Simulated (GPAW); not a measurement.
# STM contrast on 1T-BiSeBr monolayer

Aim: Tersoff-Hamann images of 1T-BiSeBr monolayer at several biases.

Main program and level: GPAW 26.7.0; GPAW, PAW setups; layer in a repeated cell with vacuum, relaxation of atoms and in-plane cell, in the first sound run; inputs show where later runs differ.

## 1. The structure

The cell holds 3 atoms: 1 Br, 1 Bi and 1 Se. Its edges and angles: a = 4.220 Å, b = 4.220 Å, c = 21.005 Å, α = 90.0°, β = 90.0°, γ = 120.0°. Vacuum lies along c.

As a file:

```
Br Bi Se
1.0
     4.22000    0.00000    0.00000
    -2.11000    3.65463    0.00000
     0.00000    0.00000   21.00510
Br Bi Se
1 1 1
Direct
  0.66667 0.33333 0.42847
  0.00000 0.00000 0.50304
  0.33333 0.66667 0.57153
```

## 2. Relaxation

The atoms are relaxed first, since the surface dipole, and with it the work function, follows the positions of the outer layers.

The input, run.py:

```python
import json
import numpy as np
from ase import Atoms
from ase.filters import FrechetCellFilter
from ase.optimize import BFGS
from gpaw import GPAW, PW

slab = Atoms(
    ['Br', 'Bi', 'Se'],
    positions=[
        [2.11000, 1.21821, 9.00000],
        [0.00000, 0.00000, 10.56632],
        [-0.00000, 2.43642, 12.00513]],
    cell=[[4.22, 0.0, 0.0], [-2.11, 3.65463, 0.0], [0.0, 0.0, 21.0051]],
    pbc=[True, True, True])

slab.calc = GPAW(mode=PW(600), xc='PBE', kpts={'size': (9, 9, 1), 'gamma': True},
                 occupations={'name': 'fermi-dirac', 'width': 0.05}, nbands='160%',
                 convergence={'density': 1e-05}, maxiter=200,
                 symmetry={'tolerance': 1e-3}, txt='slab.txt')
result = {}
# The in-plane cell is free; stress needs a cell that repeats along all three vectors
path = []
opt = BFGS(FrechetCellFilter(slab, mask=[1, 1, 0, 0, 0, 1]), maxstep=0.2)
opt.attach(lambda: path.append((slab.get_potential_energy(), slab.positions.tolist(), slab.get_forces().tolist())))
result['relaxed'] = bool(opt.run(fmax=0.02, steps=45))
result['path'] = path
result['cell'] = slab.cell.tolist()
print('in-plane lattice', slab.cell.cellpar().round(4)[[0, 1, 5]])
energy = slab.get_potential_energy()
fermi = slab.calc.get_fermi_level()
v = slab.calc.get_electrostatic_potential().mean((0, 1)) - fermi
n = slab.calc.get_pseudo_density().mean((0, 1))
L = slab.cell[2, 2]
z = np.arange(len(v)) * L / len(v)
low, high = slab.positions[:, 2].min(), slab.positions[:, 2].max()
below, above = np.interp([low - 6.8, high + 6.8], z, v)
slopes = [np.interp(x, z, np.gradient(v, z)) for x in (low - 6.8, high + 6.8)]
eps = np.array([[slab.calc.get_eigenvalues(k, s) for k in range(len(slab.calc.get_ibz_k_points()))]
                for s in range(slab.calc.get_number_of_spins())]) - fermi
top, bottom = eps[eps < 0].max(), eps[eps > 0].min()
dipole = slab.get_dipole_moment()[2]
print(f'energy {energy:.4f} eV, Fermi level {fermi:.4f} eV, dipole {dipole:.5f} e A')
print(f'potential 6.8 A off the faces, from the Fermi level: lower {below:.4f} eV, upper {above:.4f} eV')
print(f'slope of the potential there: lower {slopes[0]:.5f}, upper {slopes[1]:.5f} eV/A')
print(f'nearest levels on the mesh: {top:.4f} and {bottom:.4f} eV')
print('magnetic moment', round(slab.get_magnetic_moment(), 3))
result.update(energy=energy, fermi=fermi, dipole=dipole, below=below, above=above, slopes=slopes, edges=[top, bottom],
              z=z.tolist(), v=v.tolist(), n=n.tolist(), positions=slab.positions.tolist(),
              forces=slab.get_forces(apply_constraint=False).tolist(), moments=slab.get_magnetic_moments().tolist())
json.dump(result, open('result.json', 'w'))
```

Launch:

```sh
> OMP_NUM_THREADS=1 OPENBLAS_NUM_THREADS=1 python run.py
```

The program printed:

```text
Step          Energy          fmax
BFGS:    0      -11.208635        1.580291
BFGS:    1      -11.278878        1.333582
BFGS:    2      -11.440171        0.368558
BFGS:    3      -11.448125        0.243678
BFGS:    4      -11.453509        0.298883
BFGS:    5      -11.464178        0.336991
BFGS:    6      -11.478920        0.297682
BFGS:    7      -11.491593        0.175401
BFGS:    8      -11.496927        0.071902
BFGS:    9      -11.497505        0.019838
in-plane lattice [  4.1834   4.1834 120.    ]
energy -11.4975 eV, Fermi level -2.6825 eV, dipole 0.04162 e A
potential 6.8 A off the faces, from the Fermi level: lower 5.6018 eV, upper 5.5087 eV
slope of the potential there: lower 0.02363, upper 0.02362 eV/A
nearest levels on the mesh: -0.8327 and 0.7244 eV
magnetic moment 0.0
```

It took 7.2 min on 1 thread of Arm Neoverse V2, shared host; peak memory 0.44 GiB.

Numbers from this step:

| Quantity | Value |
| --- | --- |
| dipole along the normal | 0.04162 e·Å |
| levels nearest the Fermi level on the mesh | -0.8327, 0.7244 eV from the Fermi level |

The electrostatic potential energy of an electron (without an applied field's), less the Fermi level, planar mean by z:

```
z (Å)  electrostatic potential energy of an electron (without an applied field's), less the Fermi level, planar mean (eV)
  0.0                                                                                                                5.56
  0.5                                                                                                                5.57
  1.0                                                                                                                5.58
  1.5                                                                                                                5.59
  2.0                                                                                                                5.60
  2.5                                                                                                                5.62
  3.0                                                                                                                5.63
  3.5                                                                                                                5.64
  4.0                                                                                                                5.65
  4.5                                                                                                                5.66
  5.0                                                                                                                5.67
  5.5                                                                                                                5.68
  6.0                                                                                                                5.69
  6.5                                                                                                                5.68
  7.0                                                                                                                5.57
  7.5                                                                                                                4.98
  8.0                                                                                                                2.13
  8.5                                                                                                               -6.30
  9.0                                                                                                               -6.34
  9.5                                                                                                              -0.588
 10.0                                                                                                               -4.11
 10.5                                                                                                               -13.6
 11.0                                                                                                               -10.4
 11.5                                                                                                               -4.33
 12.0                                                                                                               -9.96
 12.5                                                                                                               -6.36
 13.0                                                                                                                2.16
 13.5                                                                                                                4.64
 14.0                                                                                                                5.23
 14.5                                                                                                                5.36
 15.0                                                                                                                5.41
 15.5                                                                                                                5.42
 16.0                                                                                                                5.44
 16.5                                                                                                                5.45
 17.0                                                                                                                5.46
 17.5                                                                                                                5.47
 18.0                                                                                                                5.49
 18.5                                                                                                                5.50
 19.0                                                                                                                5.51
 19.5                                                                                                                5.52
 20.0                                                                                                                5.53
 20.5                                                                                                                5.54
```

Pseudo valence density, planar mean against z:

z (Å), pseudo valence density, planar mean (e/Å³) and a bar:
```
      5.5      0.000 
      6.0      0.000 
      6.5      0.002 
      7.0      0.008 
      7.5      0.043 #
      8.0      0.170 ######
      8.5      0.264 #########
      9.0      0.282 ##########
      9.5      0.234 ########
     10.0      0.278 ##########
     10.5      0.871 ##############################
     11.0      0.591 ####################
     11.5      0.320 ###########
     12.0      0.231 ########
     12.5      0.231 ########
     13.0      0.138 #####
     13.5      0.036 #
     14.0      0.008 
     14.5      0.002 
     15.0      0.000 
     15.5      0.000 
     16.0      0.000
```

The relaxation lowered the energy of the cell by 0.289 eV (energies extrapolated to zero smearing; the optimiser's log prints free energies). The largest force left on a free atom is 0.020 eV/Å.

[end of part 1 of 2]

[Logs are printed without paths, hosts, clocks, repeated set-up lines and the standing remarks that a program may print on its own settings, such as how far it seeks lower states.]

[Hosts, paths, dates, database ids (printed as entryN), source tags and the programs' standing remarks are cut or masked in the printed files.]
